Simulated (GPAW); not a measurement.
Entries from a set of simulations; values are calculated unless marked as measured.

## As K ELNES/XANES of zinc-blende (GaAs)₁₋ₓ(AlAs)ₓ at x = 0 from DFT

The structure is cubic, space group F-43m (No. 216). Conventional cell: a = 5.653 Å, b = 5.653 Å, c = 5.653 Å, α = 90.00°, β = 90.00°, γ = 90.00°. Ga has 4 As at 2.45 Å nearest. As has 4 Ga at 2.45 Å nearest. 16-atom zinc-blende cell, 0 of 8 Ga sites taken by Al at random, lattice constants typed for the ends and interpolated (Vegard). Farther neighbours are not listed.

```yaml
method: X-ray absorption from dipole matrix elements to empty bands, plane-wave PAW LDA (and 1 further level or step)
program: GPAW 26.7.0
settings_of_one_run: absorber element As, edge K, core hole XCH, cutoff 400 eV, 3×3×3 k-mesh, smearing width 0.04 eV, charge keyword -1 e, hole distance 7.995 Å, k mesh spectrum 4×4×4, empty bands 185, core width tabulated 2.14 eV
cost: 5 runs, 3.2 min in all on 4 MPI ranks of AMD EPYC 7B13 (Zen 3), shared host (the runs of this entry)
absorber_and_edge: As K, atom 2 of the ground-state input (counted from 1)
surroundings: 4 Ga at 2.45 Å (tetrahedral)
highest_intensity_below_24_ev: 4.6 eV above the zero, height 1.53
```

The As K edge of atom 2, with 4 Ga at 2.45 Å (tetrahedral), has its highest intensity of the first 24 eV at 4.6 eV above the zero, 1.5 times the mean level of the first 20 eV (Gaussian full width 2.14 eV up to 4 eV, rising linearly to 3.5 eV at 25 eV). The script folds with a Gaussian, whereas the core hole's own line is a Lorentzian, so the onset is too steep and the first peak too high.

[Logs are printed without paths, hosts, clocks, repeated set-up lines and the standing remarks that a program may print on its own settings, such as how far it seeks lower states.]

[Hosts, paths, dates, database ids (printed as entryN), source tags and the programs' standing remarks are cut or masked in the printed files.]

[Lists of maxima count a maximum above −3 eV only where it reaches 4 % of the highest in the window and stands out from its surroundings by 2 % of it (1.5 % where it reaches 55 %); shoulders and weaker maxima are passed over, and of the rest the first, up to two pre-edge ones and the few strongest are named.]
